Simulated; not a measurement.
**Phonon-limited resistivity of NbCr2 in the C11b ordering**

How good a conductor is NbCr2 in the C11b ordering when only phonons scatter, and how much computing does the answer need?

Main program and level: unnamed code; DFT PBEsol, scalar-relativistic, plane waves, PAW.

The structure was built from a prototype and need not be the compound's stable phase.

### 1. Starting point

The structure is tetragonal, space group I4/mmm (No. 139). Conventional cell: a = 3.033 Å, b = 3.033 Å, c = 9.099 Å, α = 90.00°, β = 90.00°, γ = 90.00°. Nb has 8 Cr at 2.63 Å nearest. Cr has 4 Nb at 2.63 Å and 4 Cr at 2.63 Å nearest. Farther neighbours are not listed.

### 2. Rough relaxation

Large forces or a large pressure at the start call for a first relaxation with loose thresholds.

File input.yaml:

```yaml
crystal:
  lattice:
    - [3.03312, 0.0, 0.0]
    - [0.0, 3.03312, 0.0]
    - [1.51656, 1.51656, 4.54969]
  atoms:
    - { symbol: Nb, position: [0.0, 0.0, 0.0] }
    - { symbol: Cr, position: [0.66666667, 0.66666667, 0.66666667] }
    - { symbol: Cr, position: [0.33333333, 0.33333333, 0.33333333] }
kpoints:
  mp_grid: { grid: [8, 8, 8] }
hamiltonian:
  xc: pbesol
scf:
  occupations: { method: gaussian, width: 0.1 }
output:
  forces: true
  stress: true
  eigenvalues: true
relax:
  adjacent_minimum: "off"
  f_tol: 0.05
  max_steps: 80
  cell: { stress_tol: 0.5 }
```

Launch:

```console
$ dft run input.yaml --threads 4 --pin off --max-ram 8192MiB --backend cpu --events-out ev --progress --plain --runs-dir out
```

Numbers of over 12 decimals in the logs are rounded to 6 here.

The log of the run:

```text
The last accepted step is kept in <dir> (removed where the run ends without a failure and the disk answers)
Engine: dft, x86_64-unknown-linux-gnu
Pseudopotentials: kind: paw
Pseudopotential: Nb, paw, valence charge 13, recommended cutoff 420 eV (normal), Nb.paw
Pseudopotential: Cr, paw, valence charge 14, recommended cutoff 420 eV (normal), Cr.paw
Functional definition: PBEsol
  exchange = pbesol_x
  correlation = pbesol_c
Crystal: 3 atoms, lattice volume = 41.856 Å³
Basis set: ecut = 420 eV, 779 PW (Γ), exchange–correlation on 48×48×72 points (8 copies of the dense FFT grid, shifted against one another)
Bands: 25, of which v1, the nominal top of the filled ones, is band 21 counted from 1 (20 counted from 0)
Symmetry: 16 space group operations
Space group: I4/mmm (ITA 139), of the structure as read, at distance tolerance 3.5e-5 Å
k-points: 59 of 512
Non-local potential: Nb, projectors of the file, l = 0: 3, l = 1: 2, l = 2: 2, l = 3: 1
Non-local potential: Cr, projectors of the file, l = 0: 3, l = 1: 2, l = 2: 3, l = 3: 1
PAW form: soft (Blöchl's): semilocal exchange-correlation on the pseudo side does not see the compensation charge
PAW frozen core: Nb, regenerated for the run's functional, and the local potential with it (the file was generated under x = pbe(κ = 0.804, μ = 0.219515), c = pbe(β = 0.066725))
PAW frozen core: Cr, regenerated for the run's functional, and the local potential with it (the file was generated under x = pbe(κ = 0.804, μ = 0.219515), c = pbe(β = 0.066725))
PAW one-centre angular grid: Nb, 590 points (default); XC on 64 Gauss nodes
PAW one-centre angular grid: Cr, 590 points (default); XC on 64 Gauss nodes
Initial density: superposition of atomic densities (neutral atoms: chi_scale 0, normalization atom), corrected by the library's trained network
Initial wavefunctions: pseudopotential atomic-orbital guess
Functional: x = pbesol(κ = 0.804, μ = 0.123457), c = pbesol(β = 0.046)
SCF iter   1: F=—  HF=-11193.397930 eV  |F-HF|=—  |Δ(HF+E_count)|=         —  Δρ=1.05e-2  dr2=3.09e-2  ethr=1.77e-3  ⟨swp⟩=3.6  Hψ=5008  notcnv=0
preconditioner: auto → Kerker (q_TF=auto, 2.719 Å⁻¹)  [metal: Δε(μ)=0.033 eV  Ē_g=3.282 eV  σ=0.100 eV  W_gap=0.18  n_scr=10 (ndim 8)  ℏωp=23.7 eV  f_vac=0.000  D(μ)=2.54/eV (n_scr^D=32)]
SCF iter   2: F=—  HF=-11193.392880 eV  |F-HF|=—  |Δ(HF+E_count)|=   5.05e-3  Δρ=2.98e-3  dr2=5.34e-3  ethr=7.53e-5  ⟨swp⟩=2.0  Hψ=2559  notcnv=0  defer=8
SCF iter   3: F=—  HF=-11193.392252 eV  |F-HF|=—  |Δ(HF+E_count)|=   6.28e-4  Δρ=1.53e-3  dr2=1.57e-3  ethr=1.30e-5  ⟨swp⟩=1.0  Hψ=1469  notcnv=0  defer=8
SCF iter   4: F=—  HF=-11193.392006 eV  |F-HF|=—  |Δ(HF+E_count)|=   2.46e-4  Δρ=2.30e-4  dr2=2.95e-5  ethr=3.83e-6  ⟨swp⟩=2.0  Hψ=1957  notcnv=0  defer=8
SCF iter   5: F=—  HF=-11193.392001 eV  |F-HF|=—  |Δ(HF+E_count)|=   4.32e-6  Δρ=4.45e-5  dr2=8.09e-7  ethr=7.20e-8  ⟨swp⟩=2.0  Hψ=1945  notcnv=0  defer=8
SCF iter   6: F=-11193.392001 eV  HF=-11193.392001 eV  |F-HF|=4.00e-8  |Δ(HF+E_count)|=   2.23e-7  Δρ=1.43e-5  dr2=7.16e-8  ethr=2.44e-10  ⟨swp⟩=5.3  Hψ=5670  notcnv=0
SCF 1 converged in 6 iterations: F = -11193.392001 eV  dr2 = 7.16e-8
  greatest PAW one-centre occupation: 1.000 electrons in one spin orbital (limit 2), on the Cr atom at site 2 (counted from 0), in its partial waves of l = 0
relax step   1: F+E_penalty+E_count = -11193.39200093 eV  Δ(F+E_penalty+E_count) = +0.000e0 eV  max|allowed force component| = 1.365e0 eV/Å  Δτ_max = 0.0000 Å  P = -9.062 GPa  Ω = 41.856 Å³  (6 SCF iters, dr2 threshold 1.00e-7 eV, accepted)
Crystal: 3 atoms, lattice volume = 39.179 Å³
Basis set: ecut = 420 eV, 747 PW (Γ), exchange–correlation on 48×48×72 points (8 copies of the dense FFT grid, shifted against one another)
Initial density: handed on by an earlier stage of this run
Initial wavefunctions: those handed on with the density
iter 1 solved again at ethr=2.38e-4 eV; its pass at ethr=3.10e-3 eV (dr2=9.77e-2 eV) is discarded
SCF iter   1: F=—  HF=-11193.566175 eV  |F-HF|=—  |Δ(HF+E_count)|=         —  Δρ=2.03e-2  dr2=9.85e-2  ethr=2.38e-4  ⟨swp⟩=1.0  Hψ=7973  notcnv=0
preconditioner: auto → Kerker (q_TF=auto, 2.749 Å⁻¹)  [metal: Δε(μ)=0.011 eV  Ē_g=3.522 eV  σ=0.100 eV  W_gap=0.06  n_scr=10 (ndim 8)  ℏωp=24.5 eV  f_vac=0.000  D(μ)=2.57/eV (n_scr^D=32)]
SCF iter   2: F=—  HF=-11193.543838 eV  |F-HF|=—  |Δ(HF+E_count)|=   2.23e-2  Δρ=1.09e-2  dr2=3.96e-2  ethr=2.38e-4  ⟨swp⟩=1.6  Hψ=2098  notcnv=0
SCF iter   3: F=—  HF=-11193.536772 eV  |F-HF|=—  |Δ(HF+E_count)|=   7.07e-3  Δρ=2.22e-3  dr2=1.64e-3  ethr=9.66e-5  ⟨swp⟩=2.3  Hψ=2281  notcnv=0
SCF iter   4: F=—  HF=-11193.536385 eV  |F-HF|=—  |Δ(HF+E_count)|=   3.87e-4  Δρ=7.37e-4  dr2=3.37e-4  ethr=3.99e-6  ⟨swp⟩=2.9  Hψ=2638  notcnv=0
SCF iter   5: F=—  HF=-11193.536328 eV  |F-HF|=—  |Δ(HF+E_count)|=   5.73e-5  Δρ=2.08e-4  dr2=1.63e-5  ethr=8.23e-7  ⟨swp⟩=2.0  Hψ=1850  notcnv=0
SCF iter   6: F=—  HF=-11193.536323 eV  |F-HF|=—  |Δ(HF+E_count)|=   5.26e-6  Δρ=2.92e-5  dr2=2.90e-7  ethr=7.32e-10  ⟨swp⟩=3.3  Hψ=6195  notcnv=0
SCF iter   7: F=-11193.536322 eV  HF=-11193.536323 eV  |F-HF|=1.02e-8  |Δ(HF+E_count)|=   5.18e-8  Δρ=7.59e-6  dr2=1.75e-8  ethr=7.07e-10  ⟨swp⟩=2.0  Hψ=4897  notcnv=0
the search or the solves at the SCF's close seem to have found levels that the self-consistency loop had missed (the run counts 1). By its estimate they hold under 1e-12 electrons; where the run keeps them, the occupations were computed again with them
SCF 2 converged in 7 iterations: F = -11193.536322 eV  dr2 = 1.75e-8
relax step   2: F+E_penalty+E_count = -11193.53632250 eV  Δ(F+E_penalty+E_count) = -1.443e-1 eV  max|allowed force component| = 1.803e-1 eV/Å  Δτ_max = 0.0836 Å  P = +5.026 GPa  Ω = 39.179 Å³  energy of the carried Pulay correction = +9.628e-4 eV  (7 SCF iters, dr2 threshold 3.00e-7 eV, accepted)
Crystal: 3 atoms, lattice volume = 39.768 Å³
iter 1 solved again at ethr=1.56e-5 eV; its pass at ethr=3.10e-3 eV (dr2=6.38e-3 eV) is discarded
SCF iter   1: F=—  HF=-11193.577363 eV  |F-HF|=—  |Δ(HF+E_count)|=         —  Δρ=4.92e-3  dr2=6.21e-3  ethr=1.56e-5  ⟨swp⟩=1.5  Hψ=8091  notcnv=0
preconditioner: auto → Kerker (q_TF=auto, 2.742 Å⁻¹)  [metal: Δε(μ)=0.043 eV  Ē_g=3.449 eV  σ=0.100 eV  W_gap=0.23  n_scr=10 (ndim 8)  ℏωp=24.3 eV  f_vac=0.000  D(μ)=2.17/eV (n_scr^D=24)]
SCF iter   2: F=—  HF=-11193.577195 eV  |F-HF|=—  |Δ(HF+E_count)|=   1.67e-4  Δρ=2.57e-3  dr2=1.04e-3  ethr=1.52e-5  ⟨swp⟩=1.5  Hψ=1541  notcnv=0
SCF iter   3: F=—  HF=-11193.577258 eV  |F-HF|=—  |Δ(HF+E_count)|=   6.21e-5  Δρ=7.07e-4  dr2=1.35e-4  ethr=2.53e-6  ⟨swp⟩=2.1  Hψ=1888  notcnv=0
SCF iter   4: F=—  HF=-11193.577241 eV  |F-HF|=—  |Δ(HF+E_count)|=   1.67e-5  Δρ=1.71e-4  dr2=1.12e-5  ethr=3.30e-7  ⟨swp⟩=2.0  Hψ=1911  notcnv=0
SCF iter   5: F=—  HF=-11193.577240 eV  |F-HF|=—  |Δ(HF+E_count)|=   8.88e-7  Δρ=3.77e-5  dr2=5.13e-7  ethr=2.74e-8  ⟨swp⟩=2.0  Hψ=1874  notcnv=0
SCF iter   6: F=-11193.577240 eV  HF=-11193.577240 eV  |F-HF|=6.87e-8  |Δ(HF+E_count)|=   3.47e-8  Δρ=1.36e-5  dr2=7.34e-8  ethr=7.32e-10  ⟨swp⟩=3.9  Hψ=4330  notcnv=0
SCF 3 converged in 6 iterations: F = -11193.577240 eV  dr2 = 7.34e-8
relax step   3: F+E_penalty+E_count = -11193.57723994 eV  Δ(F+E_penalty+E_count) = -4.092e-2 eV  max|allowed force component| = 1.920e-1 eV/Å  Δτ_max = 0.0041 Å  P = +1.069 GPa  Ω = 39.768 Å³  energy of the carried Pulay correction = +7.456e-4 eV  (6 SCF iters, dr2 threshold 3.00e-7 eV, accepted)
[...]
relax step   4: F+E_penalty+E_count = -11193.57931624 eV  Δ(F+E_penalty+E_count) = -2.076e-3 eV  max|allowed force component| = 5.583e-2 eV/Å  Δτ_max = 0.0065 Å  P = +0.367 GPa  Ω = 39.887 Å³  energy of the carried Pulay correction = +7.022e-4 eV  (6 SCF iters, dr2 threshold 3.00e-7 eV, accepted)
[...]
relax step   5: F+E_penalty+E_count = -11193.57952363 eV  Δ(F+E_penalty+E_count) = -2.074e-4 eV  max|allowed force component| = 8.330e-4 eV/Å  Δτ_max = 0.0029 Å  P = +0.015 GPa  Ω = 39.947 Å³  energy of the carried Pulay correction = +6.802e-4 eV  (6 SCF iters, dr2 threshold 1.95e-7 eV, accepted)
Basis set: ecut = 420 eV, 747 PW (Γ), exchange–correlation on 40×40×72 points (8 copies of the dense FFT grid, shifted against one another)
Initial wavefunctions: pseudopotential atomic-orbital guess (no wavefunctions were taken with the density)
iter 1 solved again at ethr=2.38e-8 eV; its pass at ethr=3.10e-3 eV (dr2=9.76e-6 eV) is discarded
SCF iter   1: F=—  HF=-11193.579007 eV  |F-HF|=—  |Δ(HF+E_count)|=         —  Δρ=5.46e-5  dr2=1.35e-7  ethr=2.38e-8  ⟨swp⟩=3.0  Hψ=9135  notcnv=0
preconditioner: auto → Kerker (q_TF=auto, 2.740 Å⁻¹)  [metal: Δε(μ)=0.016 eV  Ē_g=3.440 eV  σ=0.100 eV  W_gap=0.09  n_scr=10 (ndim 8)  ℏωp=24.2 eV  f_vac=0.000  D(μ)=2.17/eV (n_scr^D=24)]
SCF iter   2: F=—  HF=-11193.578975 eV  |F-HF|=—  |Δ(HF+E_count)|=   3.24e-5  Δρ=2.89e-5  dr2=3.90e-8  ethr=3.30e-10  ⟨swp⟩=2.3  Hψ=2348  notcnv=0
iter 3 did not close the SCF: its close was put off for the readings that it lacked (scf_convergence_deferred on its scf_iter line)
SCF iter   3: F=-11193.578975 eV  HF=-11193.578975 eV  |F-HF|=3.09e-11  |Δ(HF+E_count)|=   6.06e-8  Δρ=1.14e-6  dr2=2.00e-10  ethr=9.52e-11  ⟨swp⟩=2.1  Hψ=2384  notcnv=0
iter 4 did not close the SCF: its close was put off for the readings that it lacked (scf_convergence_deferred on its scf_iter line)
SCF iter   4: F=-11193.578975 eV  HF=-11193.578975 eV  |F-HF|=4.55e-11  |Δ(HF+E_count)|=  6.00e-11  Δρ=4.17e-7  dr2=6.51e-11  ethr=1.00e-12  ⟨swp⟩=2.1  Hψ=1971  notcnv=0
iter 5 did not close the SCF: its close was put off for the readings that it lacked (scf_convergence_deferred on its scf_iter line)
SCF iter   5: F=-11193.578975 eV  HF=-11193.578975 eV  |F-HF|=2.00e-11  |Δ(HF+E_count)|=    0.00e0  Δρ=2.25e-7  dr2=1.90e-11  ethr=1.00e-12  ⟨swp⟩=1.1  Hψ=1482  notcnv=0
SCF iter   6: F=-11193.578975 eV  HF=-11193.578975 eV  |F-HF|=3.64e-12  |Δ(HF+E_count)|=  1.82e-12  Δρ=2.82e-8  dr2=3.18e-13  ethr=1.00e-12  ⟨swp⟩=1.2  Hψ=3213  notcnv=0
SCF 6 converged in 6 iterations: F = -11193.578975 eV  dr2 = 3.18e-13
relax step   6: F+E_penalty+E_count = -11193.57897479 eV  Δ(F+E_penalty+E_count) = +5.488e-4 eV  max|allowed force component| = 8.396e-4 eV/Å  Δτ_max = 0.0000 Å  P = +0.003 GPa  Ω = 39.947 Å³  stress off target by 7.12e-3 GPa  SCF on the basis re-selected at this cell (its energy is not comparable with the rows above)  (6 SCF iters)
basis re-selected at this cell: Δ(F+E_penalty+E_count) = +5.488e-4 eV, ΔP = -0.012 GPa vs the last step (what re-selecting the basis moved, of the pressure what is left beyond the Pulay correction that the steps carried, after the strain that the cell walked since its last selection, with what the two solves' SCF thresholds leave and, on support functions, any second-order correction that the steps lacked; it is no measure of the basis error at this ecutwfc). The dense FFT grid was sized anew with the basis: this SCF ran on 20×20×36 points, the steps before it on 24×24×36, so part of this shift can come from that change (see relax.cell in the input reference). [rest of the remark cut]
SCF converged after 6 iterations
Free energy (F): -11193.578975 eV
Harris-Foulkes:  -11193.578975 eV  (|F-HF|=3.64e-12)
Internal energy: -11193.568136 eV  (E = F + TS)
E sigma→0 (E₀):  -11193.573556 eV
Entropy (-TS):   -0.010839 eV (-3.613 meV/atom)
Fermi energy:    19.283238 eV
--- Per-component energies (eV) ---
  E_band       = -336.767507
  E_kinetic    = 1086.599652
  E_local      = -3159.260711  (includes V_loc(G=0)·N_el)
  E_nonlocal   = 282.214626
  E_hartree    = 1306.429653
  E_xc         = -454.076572
  E_vxc        = -570.790346  (∫ρ·V_xc dr)
  E_paw        = -5352.893004  (= ΣΔE_a)
  E_vpaw       = -588.390728  (= ΣTr[D̂ρ^β])
  E_aug_tail   = 0.000691  (compensation charges beyond the density's cutoff)
  E_ewald      = -4903.091180
  E_core_change = 0.508708  (= ΣΔE_core)
  E_smearing   = -0.010839  (= −TS)
  E_closure    = 0.000000  (closes the sum)
  Σ components = -11193.578975   (vs F -11193.578975, Δ=0.00e0)
--- Forces (eV/Å), atoms counted from 1 ---
  atom   1  Nb     0.00000000     0.00000000     0.00000000
  atom   2  Cr     0.00000000     0.00000000     0.00083964
  atom   3  Cr    -0.00000000     0.00000000    -0.00083964
  max |Σ_I F_I| component: 1.08e-19 eV/Å
--- Stress (GPa, compression-positive) ---
        0.000524       0.000000       0.000000
        0.000000       0.000524       0.000000
        0.000000       0.000000       0.007124
  P = ⅓ Tr σ = 0.0027 GPa (0.027 kbar)
--- Band table (eV; the first three rows and the last of 59) ---
  k-point 0: bands = [... 17 lower, 18.6699, 18.6911, 18.6911, 19.9377, 19.9377, 20.8496, 20.9569, 20.9631]
  k-point 1: bands = [... 17 lower, 18.6874, 18.6874, 18.7048, 19.6896, 19.6896, 20.7230, 20.8679, 20.9469]
  k-point 2: bands = [... 17 lower, 18.6854, 18.6854, 18.7985, 19.2973, 19.2973, 20.3589, 20.6559, 20.8752]
  k-point 58: bands = [... 17 lower, 17.5315, 17.5315, 19.7565, 19.7565, 20.4493, 20.6915, 20.7075, 20.7977]
--- Relaxed structure (5 steps of the walk, 5 accepted, 1 SCFs on fresh bases) ---
  F+E_penalty+E_count = -11193.57897479 eV   max|allowed force component| = 8.396e-4 eV/Å   (the final SCF, on the basis selected at the relaxed cell)
  cell:  # Å, volume = 39.9470 Å³
    - [2.967921, 0, 0.0]
    - [0, 2.967921, 0.0]
    - [1.483960, 1.483960, 4.535019]
  atoms:
    - { symbol: Nb, position: [0, 0, 0.0] }
    - { symbol: Cr, position: [0.676442, 0.676442, 0.647116] }
    - { symbol: Cr, position: [0.323558, 0.323558, 0.352884] }
```

Run time: 4.5 s. Hardware: 4 threads of Intel Xeon Platinum 8375C at 2.90GHz (Ice Lake), shared host; peak memory 0.46 GiB.

Step by step:

```csv
step,energy less that of the first step (eV),largest force component (eV/Å),pressure (GPa),volume (Å³)
1,0.0000,1.3654,-9.06,41.86
2,-0.1443,0.1803,5.03,39.18
3,-0.1852,0.1920,1.07,39.77
4,-0.1873,0.0558,0.37,39.89
5,-0.1875,0.0008,0.01,39.95
6*,-0.1870,0.0008,0.00,39.95
```

Relaxation steps marked * repeat the geometry before them on a plane-wave basis chosen anew for their cell, so energy and pressure can jump there.

The run keeps the 16 symmetry operations that it works with, so distortions that break them were not tested.

```csv
"conventional cell, symmetrised",before,after,change
a (Å),3.033,2.968,-2.1 %
b (Å),3.033,2.968,-2.1 %
c (Å),9.099,9.070,-0.3 %
volume (Å³/atom),13.95,13.32,-4.6 %
```

The atoms that moved most (Å, as changes of fractional coordinates times the final cell):

```csv
atom,dx,dy,dz,length
Cr2,0.000,0.000,-0.089,0.089
Cr3,0.000,0.000,0.089,0.089
```

The relaxed structure:

```
Nb Cr
1.0
     2.96792    0.00000    0.00000
     0.00000    2.96792    0.00000
     1.48396    1.48396    4.53502
Nb Cr
1 2
Direct
  0.00000 0.00000 0.00000
  0.67644 0.67644 0.64712
  0.32356 0.32356 0.35288
```

This step gave:

| Property | Result |
| --- | --- |
| pressure | 0.002724 GPa |
| volume per atom | 13.32 Å³ |
| metallic on mesh | yes |
| gap on the k-mesh | 0 eV |

The largest force is now 8.4e-4 eV/Å and the largest stress component 0.0071 GPa.

(Continued in part 2 of 5.)

[Logs are printed without paths, hosts, clocks, repeated set-up lines and the standing remarks that a program may print on its own settings, such as how far it seeks lower states.]

[Hosts, paths, dates, database ids (printed as entryN), source tags and the programs' standing remarks are cut or masked in the printed files.]
